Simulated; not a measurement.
# TiGe (model cell, started as NiAs type): phonon inputs changed

Wanted: the effect of changed and faulty phonon settings on TiGe (model cell, started as NiAs type).

Main program and level: unnamed code; DFT PBEsol, scalar-relativistic, plane waves, PAW.

The structure was built from a prototype and need not be the compound's stable phase.

### 1. The structure

It takes space group P6_3/mmc (No. 194, hexagonal). Conventional cell: a = 3.536 Å, b = 3.536 Å, c = 6.417 Å, α = 90.00°, β = 90.00°, γ = 120.00°. Ti has 6 Ge at 2.60 Å nearest. Nearest to Ge lie 6 Ti at 2.60 Å. Farther neighbours are not listed.

Coordinates:

```cif
data_structure
_symmetry_space_group_name_H-M 'P 1'
_symmetry_Int_Tables_number 1
_cell_length_a 3.5363
_cell_length_b 3.5363
_cell_length_c 6.4170
_cell_angle_alpha 90.000
_cell_angle_beta 90.000
_cell_angle_gamma 120.000
_cell_volume 69.49
loop_
_atom_site_label
_atom_site_type_symbol
_atom_site_fract_x
_atom_site_fract_y
_atom_site_fract_z
_atom_site_occupancy
Ti1 Ti 0.00000 0.00000 0.00000 1
Ti2 Ti 0.00000 0.00000 0.50000 1
Ge3 Ge 0.33333 0.66667 0.25000 1
Ge4 Ge 0.66667 0.33333 0.75000 1
```

### 2. Linear response at the zone centre

The cell comes from relaxations at this level that are not shown. The zone centre comes first: it holds the modes that light can see, as far as symmetry allows. No field response is asked, since the mesh shows no gap.

input.yaml

```yaml
crystal:
  lattice:
    - [3.5362769215, -2.8566e-06, 0.0]
    - [-1.7681359868, 3.0625070772, 0.0]
    - [0.0, 0.0, 6.4169503469]
  atoms:
    - { symbol: Ti, position: [0.0, 0.0, 0.0] }
    - { symbol: Ti, position: [0.0, 0.0, 0.5] }
    - { symbol: Ge, position: [0.3333333333, 0.6666666667, 0.25] }
    - { symbol: Ge, position: [0.6666666667, 0.3333333333, 0.75] }
kpoints:
  mp_grid: { grid: [12, 12, 6] }
hamiltonian:
  xc: pbesol
scf:
  occupations: { method: methfessel_paxton, width: 0.15 }
output:
  eigenvalues: true
phonons:
  method: dfpt
```

Command:

```sh
> dft run input.yaml --threads 4 --pin off --max-ram 7168MiB --backend cpu --events-out ev --progress --plain --runs-dir out
```

Numbers of over 12 decimals in the logs are rounded to 6 here.

The program printed:

```text
Engine: dft, aarch64-unknown-linux-gnu
Pseudopotentials: kind: paw
Pseudopotential: Ti, paw, valence charge 12, recommended cutoff 420 eV (normal), Ti.paw
Pseudopotential: Ge, paw, valence charge 14, recommended cutoff 420 eV (normal), Ge.paw
Functional definition: PBEsol
  exchange = pbesol_x
  correlation = pbesol_c
Crystal: 4 atoms, lattice volume = 69.495 Å³
Basis set: ecut = 420 eV, 1335 PW (Γ), exchange–correlation on 48×48×96 points (8 copies of the dense FFT grid, shifted against one another)
Bands: 32, of which v1, the nominal top of the filled ones, is band 26 counted from 1 (25 counted from 0)
Symmetry: 24 space group operations
k-points: 242 of 864 (irreducible under 2 space group operations, time reversal used)
Non-local potential: Ti, projectors of the file, l = 0: 3, l = 1: 2, l = 2: 3, l = 3: 1
Non-local potential: Ge, projectors of the file, l = 0: 2, l = 1: 2, l = 2: 3, l = 3: 1
PAW form: soft (Blöchl's): semilocal exchange-correlation on the pseudo side does not see the compensation charge
PAW frozen core: Ti, regenerated for the run's functional, and the local potential with it (the file was generated under x = pbe(κ = 0.804, μ = 0.219515), c = pbe(β = 0.066725))
PAW frozen core: Ge, regenerated for the run's functional, and the local potential with it (the file was generated under x = pbe(κ = 0.804, μ = 0.219515), c = pbe(β = 0.066725))
PAW one-centre angular grid: Ti, 590 points (default); XC on 64 Gauss nodes
PAW one-centre angular grid: Ge, 590 points (default); XC on 64 Gauss nodes
Initial density: superposition of atomic densities (neutral atoms: chi_scale 0, normalization atom), corrected by the library's trained network
Initial wavefunctions: pseudopotential atomic-orbital guess
Functional: x = pbesol(κ = 0.804, μ = 0.123457), c = pbesol(β = 0.046)
SCF iter   1: F=—  HF=-13456.670828 eV  |F-HF|=—  |Δ(HF+E_count)|=         —  Δρ=9.54e-3  dr2=7.55e-2  ethr=1.77e-3  ⟨swp⟩=5.1  Hψ=26012  notcnv=0
preconditioner: auto → Kerker (q_TF=auto, 2.600 Å⁻¹)  [metal: Δε(μ)=0.015 eV  Ē_g=16.329 eV  σ=0.150 eV  W_gap=0.08  n_scr=22 (ndim 8)  ℏωp=26.7 eV  f_vac=0.000  D(μ)=1.65/eV (n_scr^D=10)]
SCF iter   2: F=—  HF=-13456.656962 eV  |F-HF|=—  |Δ(HF+E_count)|=   1.39e-2  S|Δr|=    0.00e0  Δρ=4.17e-3  dr2=1.54e-2  ethr=1.45e-4  ⟨swp⟩=2.0  Hψ=10854  notcnv=0  defer=64
SCF iter   3: F=—  HF=-13456.653651 eV  |F-HF|=—  |Δ(HF+E_count)|=   3.31e-3  S|Δr|=    0.00e0  Δρ=1.33e-3  dr2=1.90e-3  ethr=2.95e-5  ⟨swp⟩=2.0  Hψ=9243  notcnv=0  defer=64
SCF iter   4: F=—  HF=-13456.653122 eV  |F-HF|=—  |Δ(HF+E_count)|=   5.29e-4  S|Δr|=    0.00e0  Δρ=4.25e-4  dr2=1.39e-4  ethr=3.65e-6  ⟨swp⟩=2.0  Hψ=12044  notcnv=0  defer=64
SCF iter   5: F=—  HF=-13456.653024 eV  |F-HF|=—  |Δ(HF+E_count)|=   9.80e-5  S|Δr|=    0.00e0  Δρ=1.80e-4  dr2=2.06e-5  ethr=2.68e-7  ⟨swp⟩=2.0  Hψ=12043  notcnv=0  defer=64
SCF iter   6: F=—  HF=-13456.653021 eV  |F-HF|=—  |Δ(HF+E_count)|=   2.79e-6  S|Δr|=    0.00e0  Δρ=4.91e-5  dr2=9.85e-7  ethr=3.96e-8  ⟨swp⟩=2.0  Hψ=12044  notcnv=0  defer=64
SCF iter   7: F=—  HF=-13456.653020 eV  |F-HF|=—  |Δ(HF+E_count)|=   1.10e-6  S|Δr|=    0.00e0  Δρ=7.18e-6  dr2=2.48e-8  ethr=1.89e-9  ⟨swp⟩=2.0  Hψ=11928  notcnv=0  defer=64
SCF iter   8: F=—  HF=-13456.653020 eV  |F-HF|=—  |Δ(HF+E_count)|=   9.40e-9  S|Δr|=    0.00e0  Δρ=1.60e-6  dr2=1.93e-9  ethr=4.78e-11  ⟨swp⟩=2.0  Hψ=12525  notcnv=0  defer=64
SCF iter   9: F=—  HF=-13456.653020 eV  |F-HF|=—  |Δ(HF+E_count)|=  3.35e-10  S|Δr|=    0.00e0  Δρ=3.56e-7  dr2=1.21e-10  ethr=3.72e-12  ⟨swp⟩=2.5  Hψ=13738  notcnv=0  defer=64
SCF iter  10: F=-13456.653020 eV  HF=-13456.653020 eV  |F-HF|=0.00e0  |Δ(HF+E_count)|=  1.64e-11  S|Δr|=    0.00e0  Δρ=8.20e-8  dr2=6.34e-12  ethr=1.00e-12  ⟨swp⟩=6.1  Hψ=31002  notcnv=0
SCF 1 converged in 10 iterations: F = -13456.653020 eV  dr2 = 6.34e-12
  greatest PAW one-centre occupation: 0.999 electrons in one spin orbital (limit 2), on the Ti atom at site 1 (counted from 0), in its partial waves of l = 0
DFPT response loops at Γ: preconditioner auto → Kerker (q_TF=auto, 2.600 Å⁻¹) (partly filled bands, converged f_vac=0.000); β = 1.00, the filter's whole step (`scf.mixing.beta` (0.50) is not read by the response loops under this deck's `scf.mixing.preconditioner`; to damp them name `kerker` or `kerker_dos`, under which they read `scf.mixing.beta`, and type it under 1.00, their step now; both keys bind the ground state too); Broyden in place of MSR1
SCF converged after 10 iterations
Stability not checked: this state was not tested for a lower state beside it, because cold or Methfessel-Paxton smearing, or corrected tetrahedra, fill the levels in a way that the test cannot read (fill_not_monotonic; see scf.lower_state_search)
Free energy (F): -13456.653020 eV
Harris-Foulkes:  -13456.653020 eV  (|F-HF|=0.00e0)
Internal energy: -13456.656917 eV  (E = F + TS)
E sigma→0 (E₀):  -13456.653994 eV
Entropy (-TS):   0.003896 eV (0.974 meV/atom)
Fermi energy:    12.239403 eV
Step filling:    the computed levels leave a gap of 0.0064 eV = 0.0 smearing widths at the electron count; against every level under it full and every level over it empty, smearing changes F+E_penalty+E_count by +1.448 meV and its σ→0 estimate by +0.473 meV
--- Per-component energies (eV) ---
  E_band       = -518.757690
  E_kinetic    = 770.567023
  E_local      = -5988.456154  (includes V_loc(G=0)·N_el)
  E_nonlocal   = 858.298133
  E_hartree    = 2591.048542
  E_xc         = -346.069873
  E_vxc        = -376.014269  (∫ρ·V_xc dr)
  E_paw        = -6001.885497  (= ΣΔE_a)
  E_vpaw       = -965.250341  (= ΣTr[D̂ρ^β])
  E_aug_tail   = 0.000772  (compensation charges beyond the density's cutoff)
  E_ewald      = -5342.274504
  E_core_change = 2.114641  (= ΣΔE_core)
  E_smearing   = 0.003896  (= −TS)
  E_closure    = -0.000000  (closes the sum)
  Σ components = -13456.653020   (vs F -13456.653020, Δ=0.00e0)
--- Band table (eV; the first three rows and the last of 242) ---
  k-point 0: bands = [... 22 lower, 11.0236, 11.3066, 12.6569, 12.6569, 12.7576, 12.7576, 13.9480, 13.9480, ... 2 higher]
  k-point 1: bands = [... 22 lower, 11.1043, 11.1630, 12.5043, 12.5043, 12.8110, 12.8110, 13.7886, 13.7886, ... 2 higher]
  k-point 2: bands = [... 22 lower, 11.3391, 11.3391, 12.1300, 12.1300, 12.9647, 12.9647, 13.4896, 13.4896, ... 2 higher]
  k-point 241: bands = [... 22 lower, 10.3600, 10.3600, 10.6790, 10.6790, 12.5901, 12.5901, 14.0519, 14.0519, ... 2 higher]
--- Phonons (Γ-DFPT): 4 representative perturbations + reference, on 242 of 864 k-points (Σ response iterations 13) ---
  k mesh reduced under 2 symmetry operations, with k and −k counted as one. Each operation leaves every solved perturbation unchanged. A smaller set is not used because it would not reduce the number of displacements times k-points to solve
  ASR residual: 8.798e-5 → 0.000e0 eV/Å²; symmetrization residual: 2.105e-4 eV/Å²
  ASR residual per site (eV/Å²): 8.80e-5 8.80e-5 1.36e-5 1.36e-5
  Γ frequencies (cm⁻¹): 0.00 0.00 0.00 156.10 156.10 212.10 212.10 220.59 232.45 232.45 259.19 319.49
  non-analytic LO–TO correction: not included (Born effective charges unavailable; polar crystals: no LO–TO splitting at Γ)
```

Wall time 73 s (4 threads of Arm Neoverse V2, shared host); peak memory 2.1 GiB.

This step gave:

```
volume per atom                                         : 17.37 Å³
gap on the k-mesh                                       : 0 eV
sum-rule residual before enforcement                    : 8.80e-5 eV/Å²
point group                                             : 6/mmm
highest optical mode at the zone centre (no LO-TO term) : 319.5 cm⁻¹
lowest optical zone-centre mode                         : 156.1 cm⁻¹
```

Patterns of degenerate modes are one choice out of their space. The modes at Γ (shares of kinetic energy by element, %):

```tsv
mode	frequency (cm⁻¹)	symmetry	Ti %	Ge %
1	0.0	acoustic	40	60
2	0.0	acoustic	40	60
3	0.0	acoustic	40	60
4	156.1	E2g	0	100
5	156.1	E2g	0	100
6	212.1	E2u	100	0
7	212.1	E2u	100	0
8	220.6	B1g	0	100
9	232.4	E1u	60	40
10	232.4	E1u	60	40
11	259.2	B2u	100	0
12	319.5	A2u	60	40
```

Displacements in mode 5 (156.1 cm⁻¹), the largest set to 1:
```
Ti1  0.00  0.00  0.00
Ti2  0.00  0.00  0.00
Ge3  0.09  1.00  0.00
Ge4 -0.09 -1.00  0.00
```

Displacements in mode 7 (212.1 cm⁻¹), the largest set to 1:
```
Ti1  0.00 -1.00  0.00
Ti2  0.00  1.00  0.00
Ge3  0.00  0.00  0.00
Ge4  0.00  0.00  0.00
```

Before it was imposed, the acoustic sum rule was missed by 8.8e-5 eV/Å². Small misses are needed for a sound result but don't prove that mesh and cutoff are converged. The lowest optical mode is real, 156 cm⁻¹.

### 3. Response at finite wavevector

The mesh has a single point along some directions, so zone-edge points there are not solved. Linear response on a 3×3×1 q mesh gives force constants as far as a supercell of that size would.

input.yaml: that of step 2 with these lines changed.

```diff
@@ -20 +20,9 @@
   method: dfpt
+  qmesh: [3, 3, 1]
+  temperatures: { t_max: 1000, t_step: 50 }
+  qpath:
+    path:
+      - [[0.0, 0.0, 0.0], [0.5, 0.0, 0.0], [0.33333333, 0.33333333, 0.0], [0.0, 0.0, 0.0], [0.0, 0.0, 0.5], [0.5, 0.0, 0.5], [0.33333333, 0.33333333, 0.5], [0.0, 0.0, 0.5]]
+      - [[0.5, 0.0, 0.5], [0.5, 0.0, 0.0]]
+      - [[0.33333333, 0.33333333, 0.5], [0.33333333, 0.33333333, 0.0]]
+    npoints: 10
```

The program printed:

```text
[...]
Crystal: 4 atoms, lattice volume = 69.495 Å³
Basis set: ecut = 420 eV, 1335 PW (Γ), exchange–correlation on 48×48×96 points (8 copies of the dense FFT grid, shifted against one another)
Bands: 32, of which v1, the nominal top of the filled ones, is band 26 counted from 1 (25 counted from 0)
Symmetry: 24 space group operations
k-points: 76 of 864
[...]
SCF iter   1: F=—  HF=-13456.670839 eV  |F-HF|=—  |Δ(HF+E_count)|=         —  Δρ=9.54e-3  dr2=7.55e-2  ethr=1.77e-3  ⟨swp⟩=5.1  Hψ=8231  notcnv=0
[...]
SCF iter  10: F=-13456.653020 eV  HF=-13456.653020 eV  |F-HF|=3.64e-12  |Δ(HF+E_count)|=  2.36e-11  S|Δr|=    0.00e0  Δρ=8.67e-8  dr2=7.08e-12  ethr=1.00e-12  ⟨swp⟩=6.1  Hψ=9730  notcnv=0
SCF 1 converged in 10 iterations: F = -13456.653020 eV  dr2 = 7.08e-12
[...]
phonons: the bands overlap, so this run is a metal and interpolates without the dipole-dipole term. If the crystal is really an insulator or semiconductor, its LO-TO splitting is missing
NSCF: frozen V_eff on 76 k-points
[...]
DFPT response loops at q = (0, 0, 0) (fractional): preconditioner auto → Kerker (q_TF=auto, 2.600 Å⁻¹) (partly filled bands, converged f_vac=0.000); β = 1.00, the filter's whole step (`scf.mixing.beta` (0.50) is not read by the response loops under this deck's `scf.mixing.preconditioner`; to damp them name `kerker` or `kerker_dos`, under which they read `scf.mixing.beta`, and type it under 1.00, their step now; both keys bind the ground state too); Broyden in place of MSR1
[...]
SCF converged after 10 iterations
[...]
Free energy (F): -13456.653020 eV
[...]
Internal energy: -13456.656917 eV  (E = F + TS)
E sigma→0 (E₀):  -13456.653994 eV
Entropy (-TS):   0.003896 eV (0.974 meV/atom)
Fermi energy:    12.239403 eV
[...]
--- Band table (eV; the first three rows and the last of 76) ---
  k-point 0: bands = [... 22 lower, 11.0236, 11.3066, 12.6569, 12.6569, 12.7576, 12.7576, 13.9480, 13.9480, ... 2 higher]
  k-point 1: bands = [... 22 lower, 11.1043, 11.1630, 12.5043, 12.5043, 12.8110, 12.8110, 13.7886, 13.7886, ... 2 higher]
  k-point 2: bands = [... 22 lower, 11.3391, 11.3391, 12.1300, 12.1300, 12.9647, 12.9647, 13.4896, 13.4896, ... 2 higher]
  k-point 75: bands = [... 22 lower, 9.6564, 9.6564, 10.5686, 10.5686, 12.7147, 12.7147, 14.0404, 14.0404, ... 2 higher]
--- Phonons (Γ-DFPT): 4 representative perturbations + reference (Σ response iterations 13) ---
  ASR residual: 2.177e-5 → 0.000e0 eV/Å²; symmetrization residual: 8.677e-6 eV/Å²
  ASR residual per site (eV/Å²): 2.18e-5 2.18e-5 1.79e-5 1.79e-5
[...]
--- Phonons (arbitrary-q DFPT): 3 irreducible q on the 3×3×1 mesh ---
  q = [0.0000, 0.0000, 0.0000] (star 1, of the zone-centre solve; hermiticity 8.10e-7, symmetrization 3.64e-7): -0.00 0.00 0.00 156.10 156.10 212.10 212.10 220.59 232.45 232.45 259.19 319.49
  q = [0.0000, 0.3333, 0.0000] (star 6, 6 solved perturbations in 3660 linear systems a pass and spin channel, the states on 864 of 864 k-point pairs; hermiticity 2.13e-6, symmetrization 7.39e-7): 80.73 117.55 126.29 165.67 166.04 166.22 206.01 251.87 254.26 264.36 271.75 304.98
[...]
sum rule: each row above includes the acoustic sum rule's correction from the zone centre's row sums; it moved no ω² by more than (0.35 cm⁻¹)²
  mesh force constants: q→R imaginary residual 0.00e0; ASR residual 2.177e-5 → 0.000e0 eV/Å²; symmetrization residual 1.066e-14 eV/Å²
  interpolated dispersion: 93 rows × 12 modes
  density of states and harmonic sums: on the 21×21×10 q-mesh, interpolated from the force constants of a 3×3×1 supercell (no non-analytic term)
  largest difference from the sums on the solved wave vectors: F 7.35e-2 eV, S 1.02e-4 and C_V 2.87e-5 eV/K
  zero-point energy: 0.146524 eV/cell   skipped modes (ω ≤ 0): 3   left out of the sums: 5.67e-5 of the cell's modes: C_V's classical limit lies that fraction below 3 k_B per atom; for a crystal, a wire or a layer, F and S can be off by more, and a phonons.interpolated_qmesh denser along its periods is the remedy for the sampling
```

The job ended after 7.6 min (4 threads; peak memory 4.1 GiB; 29 min of CPU time).

Numbers from this step:

```
sum-rule residual before enforcement                          : 2.18e-5 eV/Å²
lowest mode on the q mesh (acoustic modes at Γ apart)         : 80.73 cm⁻¹
highest frequency at a solved wavevector (no LO-TO term at Γ) : 319.5 cm⁻¹
```

Frequencies (cm⁻¹) solved at each irreducible wavevector; negative means imaginary. Frequencies by wavevector, by row:

```tsv
q in reciprocal lattice units	star	mode 1	mode 2	mode 3	mode 4	mode 10	mode 11	mode 12
0 0 0	1	0	0	0	156.1	232.4	259.2	319.5
0 0.3333 0	6	80.7	117.5	126.3	165.7	264.4	271.8	305
0.3333 0.3333 0	2	104	122.8	122.8	152.8	268.7	276.9	276.9
```

Symmetry leaves 3 wavevectors to solve. The lowest mode among them, the acoustic zeros apart, lies at q = (0, 0.333, 0) and is real, 80.7 cm⁻¹.

### 4. Test: Fermi-Dirac smearing 1 eV

The change under test: Fermi-Dirac smearing 1 eV. Smearing changes how the states near the Fermi level or the gap screen a displacement. Against the base run the input also has a 2×2×1 q mesh and a cap on SCF iterations.

input.yaml: that of step 3 with these lines changed.

```diff
@@ -15,3 +15,4 @@
 scf:
-  occupations: { method: methfessel_paxton, width: 0.15 }
+  occupations: { method: fermi_dirac, width: 1.0 }
+  max_iter: 100
 output:
@@ -20,3 +21,3 @@
   method: dfpt
-  qmesh: [3, 3, 1]
+  qmesh: [2, 2, 1]
   temperatures: { t_max: 1000, t_step: 50 }
```

The program printed:

```text
band count auto-derived: 45 (N_el = 52.0; filled up to band 26; 32 by the electrons, moments and atoms)
Engine: dft, aarch64-unknown-linux-gnu
Pseudopotentials: kind: paw
Pseudopotential: Ti, paw, valence charge 12, recommended cutoff 420 eV (normal), Ti.paw
Pseudopotential: Ge, paw, valence charge 14, recommended cutoff 420 eV (normal), Ge.paw
Functional definition: PBEsol
  exchange = pbesol_x
  correlation = pbesol_c
Crystal: 4 atoms, lattice volume = 69.495 Å³
Basis set: ecut = 420 eV, 1335 PW (Γ), exchange–correlation on 48×48×96 points (8 copies of the dense FFT grid, shifted against one another)
Bands: 45, of which v1, the nominal top of the filled ones, is band 26 counted from 1 (25 counted from 0)
Symmetry: 24 space group operations
k-points: 76 of 864
Non-local potential: Ti, projectors of the file, l = 0: 3, l = 1: 2, l = 2: 3, l = 3: 1
Non-local potential: Ge, projectors of the file, l = 0: 2, l = 1: 2, l = 2: 3, l = 3: 1
PAW form: soft (Blöchl's): semilocal exchange-correlation on the pseudo side does not see the compensation charge
PAW frozen core: Ti, regenerated for the run's functional, and the local potential with it (the file was generated under x = pbe(κ = 0.804, μ = 0.219515), c = pbe(β = 0.066725))
PAW frozen core: Ge, regenerated for the run's functional, and the local potential with it (the file was generated under x = pbe(κ = 0.804, μ = 0.219515), c = pbe(β = 0.066725))
PAW one-centre angular grid: Ti, 590 points (default); XC on 64 Gauss nodes
PAW one-centre angular grid: Ge, 590 points (default); XC on 64 Gauss nodes
Initial density: superposition of atomic densities (neutral atoms: chi_scale 0, normalization atom), corrected by the library's trained network
Initial wavefunctions: pseudopotential atomic-orbital guess
Functional: x = pbesol(κ = 0.804, μ = 0.123457), c = pbesol(β = 0.046)
SCF iter   1: F=—  HF=-13461.985663 eV  |F-HF|=—  |Δ(HF+E_count)|=         —  Δρ=3.24e-2  dr2=9.70e-1  ethr=1.77e-3  ⟨swp⟩=6.7  Hψ=14144  notcnv=0
preconditioner: auto → Kerker (q_TF=auto, 2.600 Å⁻¹)  [metal: Δε(μ)=0.021 eV  Ē_g=21.425 eV  σ=1.000 eV  W_gap=0.01  n_scr=22 (ndim 8)  ℏωp=26.7 eV  f_vac=0.000  D(μ)=3.35/eV (n_scr^D=36)]
SCF iter   2: F=—  HF=-13461.866635 eV  |F-HF|=—  |Δ(HF+E_count)|=   1.19e-1  Δρ=1.81e-2  dr2=3.30e-1  ethr=1.77e-3  ⟨swp⟩=1.0  Hψ=4028  notcnv=0
SCF iter   3: F=—  HF=-13461.805240 eV  |F-HF|=—  |Δ(HF+E_count)|=   6.14e-2  Δρ=2.94e-3  dr2=1.01e-2  ethr=6.35e-4  ⟨swp⟩=1.1  Hψ=3431  notcnv=0
SCF iter   4: F=—  HF=-13461.803823 eV  |F-HF|=—  |Δ(HF+E_count)|=   1.42e-3  Δρ=8.14e-4  dr2=2.61e-4  ethr=1.95e-5  ⟨swp⟩=2.2  Hψ=4630  notcnv=0
SCF iter   5: F=—  HF=-13461.803491 eV  |F-HF|=—  |Δ(HF+E_count)|=   3.32e-4  Δρ=3.45e-4  dr2=5.78e-5  ethr=5.01e-7  ⟨swp⟩=2.1  Hψ=4960  notcnv=0
SCF iter   6: F=—  HF=-13461.803483 eV  |F-HF|=—  |Δ(HF+E_count)|=   8.40e-6  Δρ=7.00e-5  dr2=4.86e-6  ethr=1.11e-7  ⟨swp⟩=2.8  Hψ=5095  notcnv=0
SCF iter   7: F=—  HF=-13461.803483 eV  |F-HF|=—  |Δ(HF+E_count)|=   1.12e-7  Δρ=1.07e-5  dr2=7.33e-8  ethr=9.35e-9  ⟨swp⟩=2.8  Hψ=5532  notcnv=0
SCF iter   8: F=—  HF=-13461.803483 eV  |F-HF|=—  |Δ(HF+E_count)|=   8.22e-9  Δρ=2.51e-6  dr2=4.84e-9  ethr=1.41e-10  ⟨swp⟩=2.3  Hψ=6130  notcnv=0
SCF iter   9: F=—  HF=-13461.803483 eV  |F-HF|=—  |Δ(HF+E_count)|=  5.88e-10  Δρ=5.93e-7  dr2=2.52e-10  ethr=9.31e-12  ⟨swp⟩=1.1  Hψ=3448  notcnv=0
SCF iter  10: F=—  HF=-13461.803483 eV  |F-HF|=—  |Δ(HF+E_count)|=  1.64e-11  Δρ=2.13e-7  dr2=4.52e-11  ethr=1.00e-12  ⟨swp⟩=1.1  Hψ=3562  notcnv=0
SCF iter  11: F=-13461.803483 eV  HF=-13461.803483 eV  |F-HF|=1.82e-12  |Δ(HF+E_count)|=  1.82e-12  Δρ=4.88e-8  dr2=1.88e-12  ethr=1.00e-12  ⟨swp⟩=4.6  Hψ=11682  notcnv=0
the search or the solves at the SCF's close seem to have found levels that the self-consistency loop had missed (the run counts 1). By its estimate they hold 1.05e-8 electrons. The energies and the density leave them out; if the run goes on with those levels, later outputs use occupations computed again with them
SCF 1 converged in 11 iterations: F = -13461.803483 eV  dr2 = 1.88e-12
[...]
phonons: the bands overlap, so this run is a metal and interpolates without the dipole-dipole term. If the crystal is really an insulator or semiconductor, its LO-TO splitting is missing
NSCF: frozen V_eff on 76 k-points
NSCF: frozen V_eff on 436 k-points
DFPT response loops at q = (0, 0, 0) (fractional): preconditioner auto → Kerker (q_TF=auto, 2.600 Å⁻¹) (partly filled bands, converged f_vac=0.000); β = 1.00, the filter's whole step (`scf.mixing.beta` (0.50) is not read by the response loops under this deck's `scf.mixing.preconditioner`; to damp them name `kerker` or `kerker_dos`, under which they read `scf.mixing.beta`, and type it under 1.00, their step now; both keys bind the ground state too); Broyden in place of MSR1
```

The job ended after 60 s (4 threads; peak memory 2.7 GiB).

The run was cut off at the time limit after its SCF cycle had converged; no result of it is taken.

The program's message: “Warning: RAYON”

The fault put into the input: a smearing of electronvolts.

(Part 1 of 2 ends here.)

[Logs are printed without paths, hosts, clocks, repeated set-up lines and the standing remarks that a program may print on its own settings, such as how far it seeks lower states.]

[Hosts, paths, dates, database ids (printed as entryN), source tags and the programs' standing remarks are cut or masked in the printed files.]
